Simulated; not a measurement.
# Changed inputs in constrained RPA: WS2 (1T sheet)

Wanted: the sensitivity and cost of U and J for WS2 (1T sheet).

Program: an electronic-structure code. Level of theory: constrained RPA on PBE, plane waves, PAW. Results are calculated unless marked as measured.

**1. Set-up**

The cell holds 3 atoms: 1 W and 2 S. Cell: a = 3.205 Å, b = 3.205 Å, c = 29.617 Å, α = 90.0°, β = 90.0°, γ = 120.0°. Vacuum lies along c.

The structure was relaxed with PBE. The structure was generated from a model, not taken from a measurement. The runs that relaxed it are not among those shown. The program's search for lower electronic states was switched off, so nothing shows that the state found is the lowest. Spin-orbit coupling is left out unless a step names it. The default PAW set here is soft_2. Its files were made with PBE. The Coulomb interaction is cut off across the vacuum.

**2. Base: W t2g + anion p, bands v7 to c2, 6×6×1 mesh, medium accuracy**

Constrained RPA screens the interaction with every transition except those inside the target bands, which a later many-body model would treat itself.

Input file input.yaml:

```yaml
crystal:
  lattice:
    - [0.0, 2.26637089, 2.26637089]
    - [2.26637089, -2.26637089, 0.0]
    - [17.09949059, 17.09949059, -17.09949059]
  atoms:
    - { symbol: W, position: [0.0, 0.0, 0.3192165679] }
    - { symbol: S, position: [0.3333333333, 0.6666666667, 0.3725653764] }
    - { symbol: S, position: [0.6666666667, 0.3333333333, 0.2658677593] }
  periodic: [true, true, false]
kpoints:
  mp_grid: { grid: [9, 9, 1] }
hamiltonian:
  xc: pbe
scf:
  occupations: { method: gaussian, width: 0.08 }
  n_extra_bands: 19
  max_iter: 150
  lower_state_search: "off"
output:
  crpa:
    kmesh: [6, 6, 1]
    target_bands: [v7, c2]
    projections:
      - { species: W, l: d, shell: 5, orbitals: [dxz, dyz, dxy] }
      - { species: S, l: p, shell: 3 }
  local_orbitals:
    kmesh: [12, 12, 1]
    orbitals:
      - { species: W, l: d, shell: 5, orbitals: [dxz, dyz, dxy] }
      - { species: S, l: p, shell: 3 }
    window: { bands: [v7, c2] }
    seedname: lo
```

Run with:

```
dft run input.yaml --threads 8 --pin off --max-ram 14745MiB --backend cpu --events-out ev --progress --plain --runs-dir out
```

Numbers of over 12 decimals in the logs are rounded to 6 here.

The log of the run:

```text
scf.n_extra_bands = 19 over 13 filled bands (N_el = 26.0): the run solves 32 bands
Engine: dft, aarch64-unknown-linux-gnu
Pseudopotentials: kind: paw
Pseudopotential: W, paw, valence charge 14, recommended cutoff 420 eV (normal), W.paw
Pseudopotential: S, paw, valence charge 6, recommended cutoff 420 eV (normal), S.paw
Functional definition: PBE
  parameter kappa = 0.804
  parameter beta = 0.066725
  exchange = pbe_x(kappa = kappa, mu = beta*pi^2/3)
  correlation = pbe_c(beta = beta)
Crystal: 3 atoms, lattice volume = 263.491 Å³
Basis set: ecut = 420 eV, 5211 PW (Γ)
Bands: 32, of which v1, the nominal top of the filled ones, is band 13 counted from 1 (12 counted from 0)
Symmetry: 12 space group operations
Space group: P-3m1 (ITA 164), of the structure as read, at distance tolerance 6.4e-5 Å
k-points: 12 of 81
Non-local potential: W, projectors of the file, l = 0: 3, l = 1: 2, l = 2: 2, l = 3: 1
Non-local potential: S, projectors of the file, l = 0: 2, l = 1: 2, l = 2: 2
PAW form: soft (Blöchl's): semilocal exchange-correlation on the pseudo side does not see the compensation charge
PAW one-centre angular grid: W, 590 points (default); XC on 64 Gauss nodes
PAW one-centre angular grid: S, 110 points (default); XC on 64 Gauss nodes
Initial density: superposition of atomic densities (neutral atoms: chi_scale 0, normalization atom), corrected by the library's trained network
Initial wavefunctions: pseudopotential atomic-orbital guess
Functional: x = pbe(κ = 0.804, μ = 0.219515), c = pbe(β = 0.066725)
SCF iter   1: F=—  HF=-12190.545570 eV  |F-HF|=—  |Δ(HF+E_count)|=         —  Δρ=2.08e-3  dr2=8.94e-3  ethr=1.77e-3  ⟨swp⟩=12.7  Hψ=3401  notcnv=0  defer=92
preconditioner: auto → LDOS  [insulator: Δε(μ)=0.283 eV  Ē_g=13.732 eV  σ=0.080 eV  W_gap=0.99  n_scr=16 (ndim 8)  ℏωp=9.7 eV  f_vac=0.762  D(μ)=0.14/eV (n_scr^D=2)  ε∞_Penn≈1.5  β→1.0]
SCF iter   2: F=—  HF=-12190.548348 eV  |F-HF|=—  |Δ(HF+E_count)|=   2.78e-3  Δρ=8.89e-4  dr2=4.62e-3  ethr=3.44e-5  ⟨swp⟩=3.2  Hψ=819  notcnv=0  defer=155
SCF iter   3: F=—  HF=-12190.547304 eV  |F-HF|=—  |Δ(HF+E_count)|=   1.04e-3  Δρ=2.26e-4  dr2=5.29e-4  ethr=1.78e-5  ⟨swp⟩=3.3  Hψ=442  notcnv=0  defer=155
SCF iter   4: F=—  HF=-12190.547281 eV  |F-HF|=—  |Δ(HF+E_count)|=   2.27e-5  Δρ=7.85e-5  dr2=1.55e-5  ethr=2.03e-6  ⟨swp⟩=3.3  Hψ=475  notcnv=0  defer=155
SCF iter   5: F=—  HF=-12190.547281 eV  |F-HF|=—  |Δ(HF+E_count)|=   6.49e-8  Δρ=1.82e-5  dr2=7.62e-7  ethr=5.96e-8  ⟨swp⟩=3.7  Hψ=545  notcnv=0  defer=155
SCF iter   6: F=-12190.547282 eV  HF=-12190.547282 eV  |F-HF|=4.49e-8  |Δ(HF+E_count)|=   2.92e-7  Δρ=4.96e-6  dr2=4.13e-8  ethr=3.85e-10  ⟨swp⟩=21.4  Hψ=3765  notcnv=0
SCF 1 converged in 6 iterations: F = -12190.547282 eV  dr2 = 4.13e-8
[...]
cRPA screening: q 26/36 (q-point 12)
cRPA screening: q 28/36 (q-point 15)
cRPA screening: q 30/36 (q-point 16)
cRPA screening: q 34/36 (q-point 17)
cRPA screening: q 36/36 (q-point 22)
SCF converged after 6 iterations
Free energy (F): -12190.547282 eV
Harris-Foulkes:  -12190.547282 eV  (|F-HF|=4.49e-8)
Internal energy: -12190.546859 eV  (E = F + TS)
E sigma→0 (E₀):  -12190.547070 eV
Entropy (-TS):   -0.000422 eV (-0.141 meV/atom)
Fermi energy:    -4.949164 eV
--- Per-component energies (eV) ---
  E_band       = -622.399547
  E_kinetic    = 664.264587
  E_local      = -42578.621682  (includes V_loc(G=0)·N_el)
  E_nonlocal   = 57.540689
  E_hartree    = 20891.477152
  E_xc         = -461.007810
  E_vxc        = -413.482251  (∫ρ·V_xc dr)
  E_paw        = -9763.092764  (= ΣΔE_a)
  E_vpaw       = -135.064953  (= ΣTr[D̂ρ^β])
  E_aug_tail   = -0.000057  (compensation charges beyond the density's cutoff)
  E_ewald      = 18998.893027
  E_smearing   = -0.000422  (= −TS)
  E_closure    = 0.000000  (closes the sum)
  Σ components = -12190.547282   (vs F -12190.547282, Δ=0.00e0)
--- Band table (eV; the first three rows and the last of 12) ---
  k-point 0: bands = [... 9 lower, -8.1142, -5.7569, -5.6771, -5.6771, -5.4382, -5.4382, -1.5023, -1.5023, ... 15 higher]
  k-point 1: bands = [... 9 lower, -7.6696, -7.0745, -6.4923, -5.8235, -4.7952, -4.6331, -2.0306, -1.5629, ... 15 higher]
  k-point 2: bands = [... 9 lower, -8.7943, -7.4035, -7.0368, -6.2575, -4.3210, -4.0467, -2.1931, -1.5021, ... 15 higher]
  k-point 11: bands = [... 9 lower, -9.0484, -9.0484, -8.9227, -4.2182, -4.2182, -4.0131, -1.2449, -1.2449, ... 15 higher]
  the weakly bound empty levels are not read free of the cell's end (no_gap_told)
--- cRPA (band scheme, projected local orbitals): target bands 7..15 (1-based), 9 Wannier function(s), 6×6×1 mesh, 30 bands' worth read of 35 solved, ecut_chi 136.0 eV, v(q+G=0) probe_charge, pair densities all_electron ---
  χ-basis size per q: N_G = 855..981
  window electrons = 14.0000, filled by tetrahedron_uncorrected; constrained ε̄⁻¹(q = 0, 0) head = 0.675209; min gauge Gram eig = 0.3911
  Kanamori averages over each shell's own Wannier functions (sites counted from 0, functions from 1):
  Each shell's averages of U are screened by what lies outside the whole window alone: parameters of one model of all the shells.
    Site 0, 5D, 3 of 5 d orbitals (Wannier functions 1, 2, 3; wannier90's mr 2, 3, 5):
      screened: U = 4.4306 eV, U' = 3.6483 eV, J = 0.3635 eV
      screened, to within: U = 7.8e-3 eV, U' = 7.8e-3 eV, J = 5.6e-4 eV
      bare: V = 12.3680 eV, V' = 11.3025 eV, J = 0.4969 eV
    Site 1, 3P, 3 of 3 p orbitals (Wannier functions 4, 5, 6; wannier90's mr 1, 2, 3):
      screened: U = 4.6506 eV, U' = 3.7311 eV, J = 0.3690 eV
      screened, to within: U = 8.3e-3 eV, U' = 8.3e-3 eV, J = 7.1e-4 eV
      bare: V = 11.6739 eV, V' = 10.1638 eV, J = 0.5976 eV
    Site 2, 3P, 3 of 3 p orbitals (Wannier functions 7, 8, 9; wannier90's mr 1, 2, 3):
      screened: U = 4.6506 eV, U' = 3.7311 eV, J = 0.3690 eV
      screened, to within: U = 8.3e-3 eV, U' = 8.3e-3 eV, J = 7.1e-4 eV
      bare: V = 11.6739 eV, V' = 10.1638 eV, J = 0.5976 eV
  Hermiticity witness max|P − P†| over intra, direct and exchange elements: 8.88e-15 eV (screened), 1.78e-15 eV (bare)
  Reality witness max|Im| over intra, direct and exchange elements: 2.66e-12 eV (screened), 8.90e-12 eV (bare)
```

The job ended after 1.9 min (8 threads of Arm Neoverse V2, shared host; peak memory 2.4 GiB; 14 min of CPU time).

In the SCF lines HF is the Harris–Foulkes energy and dr2 the Hartree energy of the density residual, in eV; the loop may stop once dr2 is under the threshold and the program's other checks hold. Hψ counts applications of the Hamiltonian.

This step gave:

```yaml
u: 4.431 eV
u_prime_inter_orbital: 3.648 eV
j: 0.3635 eV
bare_v: 12.37 eV
bare_j: 0.4969 eV
stated_bound_on_u: 0.007784 eV
u_over_bare_v: 0.3582
electrons_in_the_window: 14.00
head_of_the_constrained_inverse_dielectric_matrix: 0.6752
least_eigenvalue_of_the_projection_s_overlap: 0.3911
target_functions: 9
bands_in_the_sums: 30
r_m_s_miss_of_the_model_bands: 0.002191 eV
width_of_the_target_bands: 9.853 eV
weight_of_the_projected_orbitals_in_the_window: 0.9383
```

On the W t2g shell, screening brings the on-site interaction from 12.4 eV down to U = 4.43 eV.

**3. Changed: 9×9×1 mesh**

Changes to input.yaml since step 2:

```diff
@@ -21,3 +21,3 @@
   crpa:
-    kmesh: [6, 6, 1]
+    kmesh: [9, 9, 1]
     target_bands: [v7, c2]
@@ -26,8 +26 @@
       - { species: S, l: p, shell: 3 }
-  local_orbitals:
-    kmesh: [12, 12, 1]
-    orbitals:
-      - { species: W, l: d, shell: 5, orbitals: [dxz, dyz, dxy] }
-      - { species: S, l: p, shell: 3 }
-    window: { bands: [v7, c2] }
-    seedname: lo
```

The log of the run:

```text
[...]
Crystal: 3 atoms, lattice volume = 263.491 Å³
Basis set: ecut = 420 eV, 5211 PW (Γ)
Bands: 32, of which v1, the nominal top of the filled ones, is band 13 counted from 1 (12 counted from 0)
Symmetry: 12 space group operations
[...]
k-points: 12 of 81
[...]
SCF iter   1: F=—  HF=-12190.545570 eV  |F-HF|=—  |Δ(HF+E_count)|=         —  Δρ=2.08e-3  dr2=8.94e-3  ethr=1.77e-3  ⟨swp⟩=12.7  Hψ=3401  notcnv=0  defer=92
[...]
SCF iter   6: F=-12190.547282 eV  HF=-12190.547282 eV  |F-HF|=4.49e-8  |Δ(HF+E_count)|=   2.92e-7  Δρ=4.96e-6  dr2=4.13e-8  ethr=3.85e-10  ⟨swp⟩=21.4  Hψ=3765  notcnv=0
SCF 1 converged in 6 iterations: F = -12190.547282 eV  dr2 = 4.13e-8
[...]
NSCF: frozen V_eff on 12 k-points
[...]
cRPA screening: q 1/81
cRPA screening: q 2/81
cRPA screening: q 6/81 (q-point 3)
cRPA screening: q 10/81 (q-point 4)
cRPA screening: q 14/81 (q-point 5)
[...]
k-point 11: bands = [... 9 lower, -9.0484, -9.0484, -8.9227, -4.2182, -4.2182, -4.0131, -1.2449, -1.2449, ... 15 higher]
  the weakly bound empty levels are not read free of the cell's end (no_gap_told)
[...]
χ-basis size per q: N_G = 855..981
[...]
Site 0, 5D, 3 of 5 d orbitals (Wannier functions 1, 2, 3; wannier90's mr 2, 3, 5):
      screened: U = 4.4298 eV, U' = 3.6502 eV, J = 0.3620 eV
      screened, to within: U = 7.4e-3 eV, U' = 7.4e-3 eV, J = 5.3e-4 eV
      bare: V = 12.3195 eV, V' = 11.2572 eV, J = 0.4950 eV
    Site 1, 3P, 3 of 3 p orbitals (Wannier functions 4, 5, 6; wannier90's mr 1, 2, 3):
      screened: U = 4.6551 eV, U' = 3.7366 eV, J = 0.3689 eV
      screened, to within: U = 7.8e-3 eV, U' = 7.8e-3 eV, J = 6.6e-4 eV
      bare: V = 11.6577 eV, V' = 10.1484 eV, J = 0.5974 eV
    Site 2, 3P, 3 of 3 p orbitals (Wannier functions 7, 8, 9; wannier90's mr 1, 2, 3):
      screened: U = 4.6551 eV, U' = 3.7366 eV, J = 0.3689 eV
      screened, to within: U = 7.8e-3 eV, U' = 7.8e-3 eV, J = 6.6e-4 eV
      bare: V = 11.6577 eV, V' = 10.1484 eV, J = 0.5974 eV
[...]
[key lines of the parts left out:]
SCF converged after 6 iterations
Free energy (F): -12190.547282 eV
Fermi energy:    -4.949164 eV
```

Run time: 7 min. Hardware: 8 threads; peak memory 2.6 GiB; 54 min of CPU time.

This step gave:

```
U                                                 : 4.430 eV
U prime (inter-orbital)                           : 3.650 eV
J                                                 : 0.3620 eV
bare V                                            : 12.32 eV
bare J                                            : 0.4950 eV
stated bound on U                                 : 0.007392 eV
U over bare V                                     : 0.3596
electrons in the window                           : 14.00
head of the constrained inverse dielectric matrix : 0.6998
least eigenvalue of the projection's overlap      : 0.3911
target functions                                  : 9
bands in the sums                                 : 30
width of the target bands                         : 9.853 eV
weight of the projected orbitals in the window    : 0.9383
```

On the W t2g shell, screening brings the on-site interaction from 12.3 eV down to U = 4.43 eV.

**4. Changed: 3×3×1 mesh**

Changes to input.yaml since step 3:

```diff
@@ -21,3 +21,3 @@
   crpa:
-    kmesh: [9, 9, 1]
+    kmesh: [3, 3, 1]
     target_bands: [v7, c2]
```

The log of the run:

```text
[...]
Crystal: 3 atoms, lattice volume = 263.491 Å³
Basis set: ecut = 420 eV, 5211 PW (Γ)
Bands: 32, of which v1, the nominal top of the filled ones, is band 13 counted from 1 (12 counted from 0)
Symmetry: 12 space group operations
[...]
k-points: 12 of 81
[...]
screened: U = 4.8984 eV, U' = 3.9857 eV, J = 0.3671 eV
      screened, to within: U = 1.2e-2 eV, U' = 1.2e-2 eV, J = 8.9e-4 eV
      bare: V = 11.7445 eV, V' = 10.2447 eV, J = 0.5925 eV
    Site 2, 3P, 3 of 3 p orbitals (Wannier functions 7, 8, 9; wannier90's mr 1, 2, 3):
      screened: U = 4.8984 eV, U' = 3.9857 eV, J = 0.3671 eV
      screened, to within: U = 1.2e-2 eV, U' = 1.2e-2 eV, J = 8.9e-4 eV
      bare: V = 11.7445 eV, V' = 10.2447 eV, J = 0.5925 eV
[...]
[key lines of the parts left out:]
SCF converged after 6 iterations
Free energy (F): -12190.547282 eV
Fermi energy:    -4.949164 eV
```

Elapsed: 19 s, on 8 threads; peak memory 2.3 GiB.

This step gave:

```
U                                                 : 4.538 eV
U prime (inter-orbital)                           : 3.773 eV
J                                                 : 0.3514 eV
bare V                                            : 12.26 eV
bare J                                            : 0.4829 eV
stated bound on U                                 : 0.01035 eV
U over bare V                                     : 0.3700
electrons in the window                           : 14
head of the constrained inverse dielectric matrix : 0.6863
least eigenvalue of the projection's overlap      : 0.3911
target functions                                  : 9
bands in the sums                                 : 30
width of the target bands                         : 9.853 eV
weight of the projected orbitals in the window    : 0.9383
```

On the W t2g shell, screening brings the on-site interaction from 12.3 eV down to U = 4.54 eV.

**5. Changed: sums over states on smooth products**

Changes to input.yaml since step 4:

```diff
@@ -21,3 +21,3 @@
   crpa:
-    kmesh: [3, 3, 1]
+    kmesh: [6, 6, 1]
     target_bands: [v7, c2]
@@ -26 +26,5 @@
       - { species: S, l: p, shell: 3 }
+    accuracy: sum_over_states
+    pair_densities: pseudo
+    n_empty_bands: 26
+    ecut_chi: 136
```

The log of the run:

```text
[...]
Crystal: 3 atoms, lattice volume = 263.491 Å³
Basis set: ecut = 420 eV, 5211 PW (Γ)
Bands: 32, of which v1, the nominal top of the filled ones, is band 13 counted from 1 (12 counted from 0)
Symmetry: 12 space group operations
[...]
k-points: 12 of 81
[...]
screened: U = 4.7058 eV, U' = 3.7678 eV, J = 0.4320 eV
      bare: V = 12.3680 eV, V' = 11.3025 eV, J = 0.4969 eV
    Site 1, 3P, 3 of 3 p orbitals (Wannier functions 4, 5, 6; wannier90's mr 1, 2, 3):
      screened: U = 5.0141 eV, U' = 3.8774 eV, J = 0.4496 eV
      bare: V = 11.6739 eV, V' = 10.1638 eV, J = 0.5976 eV
    Site 2, 3P, 3 of 3 p orbitals (Wannier functions 7, 8, 9; wannier90's mr 1, 2, 3):
      screened: U = 5.0141 eV, U' = 3.8774 eV, J = 0.4496 eV
      bare: V = 11.6739 eV, V' = 10.1638 eV, J = 0.5976 eV
[...]
[key lines of the parts left out:]
SCF converged after 6 iterations
Free energy (F): -12190.547282 eV
Fermi energy:    -4.949164 eV
```

Elapsed: 9.7 s, on 8 threads; peak memory 0.75 GiB; 66 s of CPU time.

This variant gives U = 4.71 eV against 4.43 eV. It is a finite sum over empty states with no bound on its error and stays out of the table below.

**6. Changed: sums over states**

Changes to input.yaml since step 5:

```diff
@@ -27,4 +27,3 @@
     accuracy: sum_over_states
-    pair_densities: pseudo
     n_empty_bands: 26
-    ecut_chi: 136
+    ecut_chi: 70
```

The log of the run:

```text
[...]
Crystal: 3 atoms, lattice volume = 263.491 Å³
Basis set: ecut = 420 eV, 5211 PW (Γ)
Bands: 32, of which v1, the nominal top of the filled ones, is band 13 counted from 1 (12 counted from 0)
Symmetry: 12 space group operations
[...]
k-points: 12 of 81
[...]
screened: U = 4.5641 eV, U' = 3.6946 eV, J = 0.3987 eV
      bare: V = 12.3680 eV, V' = 11.3025 eV, J = 0.4969 eV
    Site 1, 3P, 3 of 3 p orbitals (Wannier functions 4, 5, 6; wannier90's mr 1, 2, 3):
      screened: U = 4.9368 eV, U' = 3.8405 eV, J = 0.4328 eV
      bare: V = 11.6739 eV, V' = 10.1638 eV, J = 0.5976 eV
    Site 2, 3P, 3 of 3 p orbitals (Wannier functions 7, 8, 9; wannier90's mr 1, 2, 3):
      screened: U = 4.9368 eV, U' = 3.8405 eV, J = 0.4328 eV
      bare: V = 11.6739 eV, V' = 10.1638 eV, J = 0.5976 eV
[...]
[key lines of the parts left out:]
SCF converged after 6 iterations
Free energy (F): -12190.547282 eV
Fermi energy:    -4.949164 eV
```

It took 15 s on 8 threads; peak memory 0.85 GiB; 1.7 min of CPU time.

This variant gives U = 4.56 eV against 4.43 eV. It is a finite sum over empty states with no bound on its error and stays out of the table below.

[end of part 1 of 2]

[Paths, hosts, dates, memory and timing lines, banners, echoed tables and standing remarks are left out of the program output.]

[Logs are printed without paths, hosts, clocks, repeated set-up lines and the standing remarks that a program may print on its own settings, such as how far it seeks lower states.]

[Runs of the session that timed out or met a known fault of the program may be left out.]

[Hosts, paths, dates, database ids (printed as entryN), source tags and the programs' standing remarks are cut or masked in the printed files.]
